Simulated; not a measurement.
# CsH (model cell, started as NiAs type): phonon inputs changed

Wanted: the effect of changed and faulty phonon settings on CsH (model cell, started as NiAs type).

Calculated with an electronic-structure code; DFT PBEsol, scalar-relativistic, plane waves, PAW.

The structure was built from a prototype and need not be the compound's stable phase.

**1. Set-up**

The structure is hexagonal, space group P6_3/mmc (No. 194). Conventional cell: a = 4.283 Å, b = 4.283 Å, c = 7.686 Å, α = 90.00°, β = 90.00°, γ = 120.00°. Nearest to Cs lie 6 H at 3.13 Å. Nearest to H lie 6 Cs at 3.13 Å. Farther neighbours are not listed.

**2. Modes at Γ**

The cell comes from relaxations at this level that are not shown. The zone centre comes first: it holds the modes that light can see, as far as symmetry allows. The response to a homogeneous field gives the Born charges and the dielectric tensor, and its change with displacement the Raman tensors.

Contents of input.yaml:

```yaml
crystal:
  lattice:
    - [4.2834121956, -2.9361e-06, 0.0]
    - [-2.1417035551, 3.7095452443, 0.0]
    - [0.0, 0.0, 7.685559939]
  atoms:
    - { symbol: Cs, position: [0.0, 0.0, 0.0] }
    - { symbol: Cs, position: [0.0, 0.0, 0.5] }
    - { symbol: H, position: [0.3333333333, 0.6666666667, 0.25] }
    - { symbol: H, position: [0.6666666667, 0.3333333333, 0.75] }
kpoints:
  mp_grid: { grid: [6, 6, 4] }
hamiltonian:
  xc: pbesol
scf:
  occupations: { method: fixed }
output:
  eigenvalues: true
phonons:
  method: dfpt
  dielectric: true
  rigid_motions: translations
  raman: true
```

Run with:

```sh
$ dft run input.yaml --threads 4 --pin off --max-ram 7168MiB --backend cpu --events-out ev --progress --plain --runs-dir out
```

Numbers of over 12 decimals in the logs are rounded to 6 here.

Output:

```text
Engine: dft, aarch64-unknown-linux-gnu
Pseudopotentials: kind: paw
Pseudopotential: Cs, paw, valence charge 9, recommended cutoff 420 eV (normal), Cs.paw
Pseudopotential: H, paw, valence charge 1, recommended cutoff 420 eV (normal), H.paw
Functional definition: PBEsol
  exchange = pbesol_x
  correlation = pbesol_c
Crystal: 4 atoms, lattice volume = 122.120 Å³
Basis set: ecut = 420 eV, 2383 PW (Γ), exchange–correlation on 60×60×108 points (8 copies of the dense FFT grid, shifted against one another)
Bands: 14, of which v1, the nominal top of the filled ones, is band 10 counted from 1 (9 counted from 0)
Symmetry: 24 space group operations
k-points: 47 of 144 (irreducible under 2 space group operations, time reversal used)
Non-local potential: Cs, projectors of the file, l = 0: 3, l = 1: 2, l = 2: 2, l = 3: 2
Non-local potential: H, projectors of the file, l = 0: 2, l = 1: 1
PAW form: soft (Blöchl's): semilocal exchange-correlation on the pseudo side does not see the compensation charge
PAW frozen core: Cs, regenerated for the run's functional, and the local potential with it (the file was generated under x = pbe(κ = 0.804, μ = 0.219515), c = pbe(β = 0.066725))
PAW one-centre angular grid: Cs, 194 points (default); XC on 64 Gauss nodes
PAW one-centre angular grid: H, 110 points (default); XC on 64 Gauss nodes
Initial density: superposition of atomic densities (neutral atoms: chi_scale 0, normalization atom), corrected by the library's trained network
Initial wavefunctions: pseudopotential atomic-orbital guess
Functional: x = pbesol(κ = 0.804, μ = 0.123457), c = pbesol(β = 0.046)
SCF iter   1: F=—  HF=-11203.501079 eV  |F-HF|=—  |Δ(HF+E_count)|=         —  Δρ=4.68e-3  dr2=2.92e-2  ethr=1.77e-3  ⟨swp⟩=4.4  Hψ=3241  notcnv=0  defer=89
preconditioner: auto → Resta (q_TF=auto, 2.018 Å⁻¹)  ε∞=2.7  [insulator: Δε(μ)=1.883 eV  Ē_g=10.357 eV  n_scr=22 (ndim 8)  ℏωp=13.4 eV  f_vac=0.029  ε∞_Penn≈2.7]
SCF iter   2: F=—  HF=-11203.493123 eV  |F-HF|=—  |Δ(HF+E_count)|=   7.96e-3  Δρ=1.64e-3  dr2=3.87e-3  ethr=1.46e-4  ⟨swp⟩=2.0  Hψ=1158  notcnv=0  defer=91
SCF iter   3: F=—  HF=-11203.492242 eV  |F-HF|=—  |Δ(HF+E_count)|=   8.81e-4  Δρ=2.06e-4  dr2=6.90e-5  ethr=1.94e-5  ⟨swp⟩=2.0  Hψ=846  notcnv=0  defer=94
SCF iter   4: F=—  HF=-11203.492310 eV  |F-HF|=—  |Δ(HF+E_count)|=   6.83e-5  Δρ=7.07e-5  dr2=8.63e-6  ethr=3.45e-7  ⟨swp⟩=2.3  Hψ=903  notcnv=0  defer=83
SCF iter   5: F=—  HF=-11203.492326 eV  |F-HF|=—  |Δ(HF+E_count)|=   1.55e-5  Δρ=1.08e-5  dr2=1.88e-7  ethr=4.31e-8  ⟨swp⟩=2.0  Hψ=1037  notcnv=0  defer=32
SCF iter   6: F=—  HF=-11203.492326 eV  |F-HF|=—  |Δ(HF+E_count)|=   5.60e-7  Δρ=2.22e-6  dr2=8.55e-9  ethr=9.42e-10  ⟨swp⟩=2.0  Hψ=1046  notcnv=0  defer=6
SCF iter   7: F=—  HF=-11203.492326 eV  |F-HF|=—  |Δ(HF+E_count)|=   1.17e-8  Δρ=3.95e-7  dr2=2.43e-10  ethr=4.27e-11  ⟨swp⟩=2.0  Hψ=1060  notcnv=0  defer=6
SCF iter   8: F=-11203.492326 eV  HF=-11203.492326 eV  |F-HF|=5.46e-12  |Δ(HF+E_count)|=  2.91e-10  Δρ=4.00e-8  dr2=1.33e-12  ethr=1.00e-12  ⟨swp⟩=8.4  Hψ=4263  notcnv=0
SCF 1 converged in 8 iterations: F = -11203.492326 eV  dr2 = 1.33e-12
  greatest PAW one-centre occupation: 0.927 electrons in one spin orbital (limit 2), on the Cs atom at site 1 (counted from 0), in its partial waves of l = 0
DFPT response loops at Γ: preconditioner auto → Resta (q_TF=auto, 2.018 Å⁻¹)  ε∞=5.5 (no band partly filled); β = 1.00, the filter's whole step (`scf.mixing.beta` (0.50) is not read by the response loops at its default; to damp them type it under 1.00, their step now; it binds the ground state too); Broyden in place of MSR1
── the response to a field inside a basis, on 10×10×6 k-points: an SCF that follows is theirs, and a resumed run solves both again ──
Bands: 11, of which v1, the nominal top of the filled ones, is band 10 counted from 1 (9 counted from 0)
k-points: 90 of 600 (irreducible under 8 space group operations)
Initial density: handed on by an earlier stage of this run
Initial wavefunctions: pseudopotential atomic-orbital guess (no wavefunctions were taken with the density)
Eigensolver: Dense (90 Hₖ)
SCF iter   1: F=—  HF=-11203.490789 eV  |F-HF|=—  |Δ(HF+E_count)|=         —  Δρ=1.07e-4  dr2=3.76e-6  ethr=1.00e-1
preconditioner: auto → Resta (q_TF=auto, 2.018 Å⁻¹)  ε∞=3.0  [insulator: Δε(μ)=2.146 eV  Ē_g=9.401 eV  n_scr=22 (ndim 8)  ℏωp=13.4 eV  f_vac=0.020  ε∞_Penn≈3.0]
SCF iter   2: F=—  HF=-11203.490791 eV  |F-HF|=—  |Δ(HF+E_count)|=   1.85e-6  Δρ=5.37e-5  dr2=9.46e-7  ethr=1.88e-8
SCF iter   3: F=—  HF=-11203.490792 eV  |F-HF|=—  |Δ(HF+E_count)|=   8.88e-7  Δρ=5.40e-6  dr2=2.72e-8  ethr=4.73e-9
SCF iter   4: F=—  HF=-11203.490792 eV  |F-HF|=—  |Δ(HF+E_count)|=   2.09e-8  Δρ=6.64e-7  dr2=7.34e-10  ethr=1.36e-10
SCF iter   5: F=-11203.490792 eV  HF=-11203.490792 eV  |F-HF|=1.11e-10  |Δ(HF+E_count)|=   2.03e-9  Δρ=1.29e-7  dr2=4.42e-11  ethr=3.67e-12
SCF 1 converged in 5 iterations: F = -11203.490792 eV  dr2 = 4.42e-11
DFPT response loops at Γ: preconditioner auto → Resta (q_TF=auto, 2.018 Å⁻¹)  ε∞=5.3 (no band partly filled); β = 1.00, the filter's whole step (`scf.mixing.beta` (0.50) is not read by the response loops at its default; to damp them type it under 1.00, their step now; it binds the ground state too); Broyden in place of MSR1
DFPT response loops at Γ: mixed as the last ones told, above
SCF converged after 8 iterations
Free energy (F): -11203.492326 eV
Harris-Foulkes:  -11203.492326 eV  (|F-HF|=5.46e-12)
Internal energy: -11203.492326 eV  (E = F + TS)
E sigma→0 (E₀):  -11203.492326 eV
Fermi energy:    3.700618 eV
--- Per-component energies (eV) ---
  E_band       = -115.030422
  E_kinetic    = 310.766274
  E_local      = -519.534001  (includes V_loc(G=0)·N_el)
  E_nonlocal   = 64.845789
  E_hartree    = 174.512594
  E_xc         = -363.347733
  E_vxc        = -275.695587  (∫ρ·V_xc dr)
  E_paw        = -9967.789310  (= ΣΔE_a)
  E_vpaw       = -44.436020  (= ΣTr[D̂ρ^β])
  E_aug_tail   = -0.002066  (compensation charges beyond the density's cutoff)
  E_ewald      = -903.232194
  E_core_change = 0.288320  (= ΣΔE_core)
  E_smearing   = -0.000000  (= −TS)
  E_closure    = -0.000000  (closes the sum)
  Σ components = -11203.492326   (vs F -11203.492326, Δ=0.00e0)
--- Band table (eV; the first three rows and the last of 47) ---
  k-point 0: bands = [... 6 lower, -4.1308, -4.0070, 1.8147, 3.5595, 6.1339, 7.1204, 8.5574, 8.5574]
  k-point 1: bands = [... 6 lower, -4.1539, -4.1539, 2.0611, 3.2422, 6.5174, 7.3076, 8.6664, 8.6664]
  k-point 2: bands = [... 6 lower, -4.2089, -4.2089, 2.6263, 2.6263, 7.1851, 7.1851, 8.9653, 8.9653]
  k-point 46: bands = [... 6 lower, -4.4756, -4.1200, 2.7422, 3.2802, 6.4432, 7.2556, 8.0200, 8.1895]
--- Phonons (Γ-DFPT): 4 representative perturbations + reference, on 47 of 144 k-points (Σ response iterations 12) ---
  k mesh reduced under 2 symmetry operations, with k and −k counted as one. Each operation leaves every solved perturbation unchanged. A smaller set is not considered because the run solves the response to a homogeneous field
  ASR residual: 1.705e-5 → 0.000e0 eV/Å²; symmetrization residual: 4.951e-6 eV/Å²
  ASR residual per site (eV/Å²): 1.61e-5 1.61e-5 1.70e-5 1.70e-5
  Γ frequencies (cm⁻¹): 0.00 0.00 0.00 27.46 27.46 81.12 375.97 375.97 421.61 473.04 473.04 715.02
  ε∞ (high-frequency dielectric tensor):
        3.261445     0.000000     0.000000
        0.000000     3.261445     0.000000
        0.000000     0.000000     3.389489
  ε⁰ (static dielectric tensor: ions relaxed, cell fixed):
       10.320748     0.000000     0.000000
        0.000000    10.320748    -0.000000
        0.000000    -0.000000     9.493022
  ε⁰ − ε∞ (ionic part):
        7.059303     0.000000     0.000000
        0.000000     7.059303    -0.000000
        0.000000    -0.000000     6.103533
  softest optical mode at Γ: 27.46 cm⁻¹; the repairs (sum rule, projections) moved no ω² at Γ by more than (4.54 cm⁻¹)²
  Born effective charges Z* (e; rows j = field, columns β = displacement):
    site 0:
         1.11300    0.00000   -0.00000
         0.00000    1.11300   -0.00000
        -0.00000    0.00000    1.16054
    site 1:
         1.11300    0.00000    0.00000
         0.00000    1.11300    0.00000
         0.00000    0.00000    1.16054
    site 2:
        -1.11300   -0.00000    0.00000
        -0.00000   -1.11300    0.00000
         0.00000   -0.00000   -1.16054
    site 3:
        -1.11300   -0.00000    0.00000
        -0.00000   -1.11300    0.00000
         0.00000   -0.00000   -1.16054
  Z* charge neutrality: 1.295e-3 e pre-enforcement
  solved inside a basis spanned on kpoints, on 10×10×6 k-points: ε∞ is read to err by 9.8e-3, Z* by 9.9e-3 e (field_mesh: kpoints solves on kpoints); Z* is corrected for what the basis lacks
  Raman tensors (in the event stream and the table raman_tensors.tsv): an entry may err by 1.9e-3 Å², one of the second-order susceptibility by 1.2e-20 pm/V (basis, points and sum rule); their sum over the sites missed zero by 6.661e-16 Å² ahead of its enforcement
  optical modes at Γ without the LO–TO term, one row a degenerate level:
      ω (cm⁻¹)  modes    IR ((D/Å)²/amu)  static Raman (Å⁴/amu)  depolarisation
         27.46      2             0.0000                 0.0000               —
         81.12      1             0.0000                 0.0000               —
        375.97      2           114.2706                 0.0000               —
        421.61      1            62.1199                 0.0000               —
        473.04      2             0.0000               114.9053           0.750
        715.02      1             0.0000                 0.0000               —
  optical modes at Γ + LO–TO along q̂ = [1.0000, 0.0000, 0.0000]:
      ω (cm⁻¹)  modes    IR ((D/Å)²/amu)  static Raman (Å⁴/amu)  depolarisation
         27.46      2             0.0000                 0.0000               —
         81.12      1             0.0000                 0.0000               —
        375.97      1            57.1353                 0.0000               —
        421.61      1            62.1199                 0.0000               —
        473.04      2             0.0000               114.9053           0.750
        668.82      1            57.1353                 0.0000               —
        715.02      1             0.0000                 0.0000               —
  optical modes at Γ + LO–TO along q̂ = [0.0000, 1.0000, 0.0000]:
      ω (cm⁻¹)  modes    IR ((D/Å)²/amu)  static Raman (Å⁴/amu)  depolarisation
         27.46      2             0.0000                 0.0000               —
         81.12      1             0.0000                 0.0000               —
        375.97      1            57.1353                 0.0000               —
        421.61      1            62.1199                 0.0000               —
        473.04      2             0.0000               114.9053           0.750
        668.82      1            57.1353                 0.0000               —
        715.02      1             0.0000                 0.0000               —
  optical modes at Γ + LO–TO along q̂ = [0.0000, 0.0000, 1.0000]:
      ω (cm⁻¹)  modes    IR ((D/Å)²/amu)  static Raman (Å⁴/amu)  depolarisation
         27.46      2             0.0000                 0.0000               —
         81.12      1             0.0000                 0.0000               —
        375.97      2           114.2706                 0.0000               —
        473.04      2             0.0000               114.9053           0.750
        705.58      1            62.1199                 0.0000               —
        715.02      1             0.0000                 0.0000               —
```

Elapsed: 2.6 min, on 4 threads of Arm Neoverse V1, shared host; peak memory 1.4 GiB.

Numbers from this step:

| Property | Result |
| --- | --- |
| gap on the k-mesh | 2.001 eV |
| volume per atom | 30.53 Å³ |
| sum-rule residual before enforcement | 1.70e-5 eV/Å² |
| miss of the charge sum rule | 0.001295 e |
| estimated error of the dielectric tensor | 0.009755 |
| estimated error of the Born charges | 0.009942 e |
| point group | 6/mmm |
| highest optical mode at the zone centre (no LO-TO term) | 715.0 cm⁻¹ |
| lowest optical zone-centre mode | 27.46 cm⁻¹ |
| mean high-frequency dielectric constant | 3.304 |
| largest Born charge (third of the trace) | 1.129 e |
| mean static dielectric constant | 10.04 |
| top of the zone-centre spectrum with the field | 715.0 cm⁻¹ |

Without the LO-TO term. Patterns of degenerate modes are one choice out of their space. Modes at Γ, with each element's share of the kinetic energy:

```tsv
mode	frequency (cm⁻¹)	symmetry	Cs %	H %
1	0.0	acoustic	99	1
2	0.0	acoustic	99	1
3	0.0	acoustic	99	1
4	27.5	E2u	100	0
5	27.5	E2u	100	0
6	81.1	B2u	100	0
7	376.0	E1u	1	99
8	376.0	E1u	1	99
9	421.6	A2u	1	99
10	473.0	E2g	0	100
11	473.0	E2g	0	100
12	715.0	B1g	0	100
```

Displacements in mode 5 (27.5 cm⁻¹), the largest set to 1:
```
Cs1  0.30 -1.00  0.00
Cs2 -0.30  1.00  0.00
H3   0.00  0.00  0.00
H4   0.00  0.00  0.00
```

Displacements in mode 12 (715.0 cm⁻¹), the largest set to 1:
```
Cs1  0.00  0.00  0.00
Cs2  0.00  0.00  0.00
H3   0.00  0.00  1.00
H4   0.00  0.00 -1.00
```

Before it was imposed, the acoustic sum rule was missed by 1.7e-5 eV/Å² and the charge sum rule by 0.0013 e. Small misses are needed for a sound result but don't prove that mesh and cutoff are converged. The lowest optical mode is real, 27.5 cm⁻¹.

**3. Response at finite wavevector**

The mesh has a single point along some directions, so zone-edge points there are not solved. Linear response on a 2×2×1 q mesh gives force constants as far as a supercell of that size would, and the tensors from the zone-centre run are typed in so that the long-range dipole term is interpolated apart.

input.yaml, the sections that differ from step 2:

```yaml
phonons:
  method: dfpt
  qmesh: [2, 2, 1]
  temperatures: { t_max: 1000, t_step: 50 }
  qpath:
    path:
      - [[0.0, 0.0, 0.0], [0.5, 0.0, 0.0], [0.33333333, 0.33333333, 0.0], [0.0, 0.0, 0.0], [0.0, 0.0, 0.5], [0.5, 0.0, 0.5], [0.33333333, 0.33333333, 0.5], [0.0, 0.0, 0.5]]
      - [[0.5, 0.0, 0.5], [0.5, 0.0, 0.0]]
      - [[0.33333333, 0.33333333, 0.5], [0.33333333, 0.33333333, 0.0]]
    npoints: 10
  non_analytic_term:
    high_frequency_dielectric_tensor: [[3.2614, 0.0, 0.0], [0.0, 3.2614, 0.0], [0.0, 0.0, 3.3895]]
    born_effective_charges:
      - { species: Cs, tensor: [[1.113, 0.0, 0.0], [0.0, 1.113, 0.0], [0.0, 0.0, 1.1605]] }
      - { species: Cs, tensor: [[1.113, 0.0, 0.0], [0.0, 1.113, 0.0], [0.0, 0.0, 1.1605]] }
      - { species: H, tensor: [[-1.113, 0.0, 0.0], [0.0, -1.113, 0.0], [0.0, 0.0, -1.1605]] }
      - { species: H, tensor: [[-1.113, 0.0, 0.0], [0.0, -1.113, 0.0], [0.0, 0.0, -1.1605]] }
    source: "zone-centre run at this cell"
# crystal, kpoints, hamiltonian, scf, output: as in step 2
```

Output:

```text
Warning: phonons: the dynamical matrix that this run interpolates holds no multipole term above the dipole-dipole one, and a site of this crystal is no centre of inversion, so its interpolated transverse optical and acoustic branches and sound speeds can stay off near Gamma, and the density of states and the thermodynamics with them. What a run solves at a wave vector of phonons.qpoints, Gamma apart, where the deck admits one, is free of this, and under fd what a larger phonons.supercell samples
[...]
Crystal: 4 atoms, lattice volume = 122.120 Å³
Basis set: ecut = 420 eV, 2383 PW (Γ), exchange–correlation on 60×60×108 points (8 copies of the dense FFT grid, shifted against one another)
Bands: 14, of which v1, the nominal top of the filled ones, is band 10 counted from 1 (9 counted from 0)
Symmetry: 24 space group operations
k-points: 21 of 144
[...]
SCF iter   1: F=—  HF=-11203.501083 eV  |F-HF|=—  |Δ(HF+E_count)|=         —  Δρ=4.68e-3  dr2=2.92e-2  ethr=1.77e-3  ⟨swp⟩=4.5  Hψ=1457  notcnv=0  defer=39
[...]
SCF iter   8: F=-11203.492326 eV  HF=-11203.492326 eV  |F-HF|=1.09e-11  |Δ(HF+E_count)|=  3.06e-10  Δρ=4.38e-8  dr2=1.56e-12  ethr=1.00e-12  ⟨swp⟩=6.7  Hψ=2089  notcnv=0
SCF 1 converged in 8 iterations: F = -11203.492326 eV  dr2 = 1.56e-12
[...]
NSCF: frozen V_eff on 21 k-points
[...]
DFPT response loops at q = (0, 0, 0) (fractional): preconditioner auto → Resta (q_TF=auto, 2.018 Å⁻¹)  ε∞=5.5 (no band partly filled); β = 1.00, the filter's whole step (`scf.mixing.beta` (0.50) is not read by the response loops at its default; to damp them type it under 1.00, their step now; it binds the ground state too); Broyden in place of MSR1
[...]
SCF converged after 8 iterations
Free energy (F): -11203.492326 eV
[...]
Internal energy: -11203.492326 eV  (E = F + TS)
E sigma→0 (E₀):  -11203.492326 eV
Fermi energy:    3.700618 eV
[...]
--- Band table (eV; the first three rows and the last of 21) ---
  k-point 0: bands = [... 6 lower, -4.1308, -4.0070, 1.8147, 3.5595, 6.1339, 7.1204, 8.5574, 8.5574]
  k-point 1: bands = [... 6 lower, -4.1539, -4.1539, 2.0611, 3.2422, 6.5174, 7.3076, 8.6664, 8.6664]
  k-point 2: bands = [... 6 lower, -4.2089, -4.2089, 2.6263, 2.6263, 7.1851, 7.1851, 8.9653, 8.9653]
  k-point 20: bands = [... 6 lower, -4.5828, -4.5828, 3.0804, 3.0804, 7.0167, 7.0167, 8.9183, 8.9183]
--- Phonons (Γ-DFPT): 4 representative perturbations + reference (Σ response iterations 12) ---
  ASR residual: 1.881e-5 → 0.000e0 eV/Å²; symmetrization residual: 1.167e-6 eV/Å²
  ASR residual per site (eV/Å²): 1.49e-5 1.49e-5 1.88e-5 1.88e-5
[...]
--- Phonons (arbitrary-q DFPT): 2 irreducible q on the 2×2×1 mesh ---
  q = [0.0000, 0.0000, 0.0000] (star 1, of the zone-centre solve; hermiticity 6.03e-7, symmetrization 3.02e-7): -0.00 0.00 0.00 27.46 27.46 81.12 375.97 375.97 421.61 473.04 473.04 715.02
  q = [0.0000, -0.5000, 0.0000] (star 3, 6 solved perturbations in 358 linear systems a pass and spin channel, the states on 76 of 144 k-point pairs; hermiticity 3.59e-7, symmetrization 1.99e-7): 28.38 29.46 34.54 51.89 63.48 69.57 402.13 447.87 481.35 482.16 541.54 669.17
  sum rule: each row above includes the acoustic sum rule's correction from the zone centre's row sums; it moved no ω² by more than (2.25 cm⁻¹)²
  mesh force constants: q→R imaginary residual 7.88e-18; ASR residual 1.881e-5 → 0.000e0 eV/Å²; symmetrization residual 1.110e-15 eV/Å²
  interpolated dispersion: 94 rows × 12 modes
  density of states and harmonic sums: on the 18×18×8 q-mesh, interpolated from the force constants of a 2×2×1 supercell (with the dipole–dipole term of supplied tensors)
  largest difference from the sums on the solved wave vectors: F 1.67e-1 eV, S 2.33e-4 and C_V 6.34e-5 eV/K
  zero-point energy: 0.206719 eV/cell   skipped modes (ω ≤ 0): 3   left out of the sums: 9.65e-5 of the cell's modes: C_V's classical limit lies that fraction below 3 k_B per atom; for a crystal, a wire or a layer, F and S can be off by more, and a phonons.interpolated_qmesh denser along its periods is the remedy for the sampling
```

Elapsed: 26 s, on 4 threads; peak memory 0.73 GiB; 98 s of CPU time.

This step gave:

```yaml
sum_rule_residual_before_enforcement: 1.88e-5 eV/Å²
lowest_mode_on_the_q_mesh_acoustic_modes_at_gamma_apart: 27.46 cm⁻¹
highest_frequency_at_a_solved_wavevector_no_lo_to_term_at_gamma: 715.0 cm⁻¹
```

Frequencies (cm⁻¹) solved at each irreducible wavevector; negative means imaginary. Frequencies by wavevector, by row:

```tsv
q in reciprocal lattice units	star	mode 1	mode 2	mode 3	mode 4	mode 10	mode 11	mode 12
0 0 0	1	0	0	0	27.5	473	473	715
0 -0.5 0	3	28.4	29.5	34.5	51.9	482.2	541.5	669.2
```

Symmetry leaves 2 wavevectors to solve. The lowest mode among them, the acoustic zeros apart, lies at Γ and is real, 27.5 cm⁻¹.

(Part 1 of 2 ends here.)

[Logs are printed without paths, hosts, clocks, repeated set-up lines and the standing remarks that a program may print on its own settings, such as how far it seeks lower states.]

[Hosts, paths, dates, database ids (printed as entryN), source tags and the programs' standing remarks are cut or masked in the printed files.]
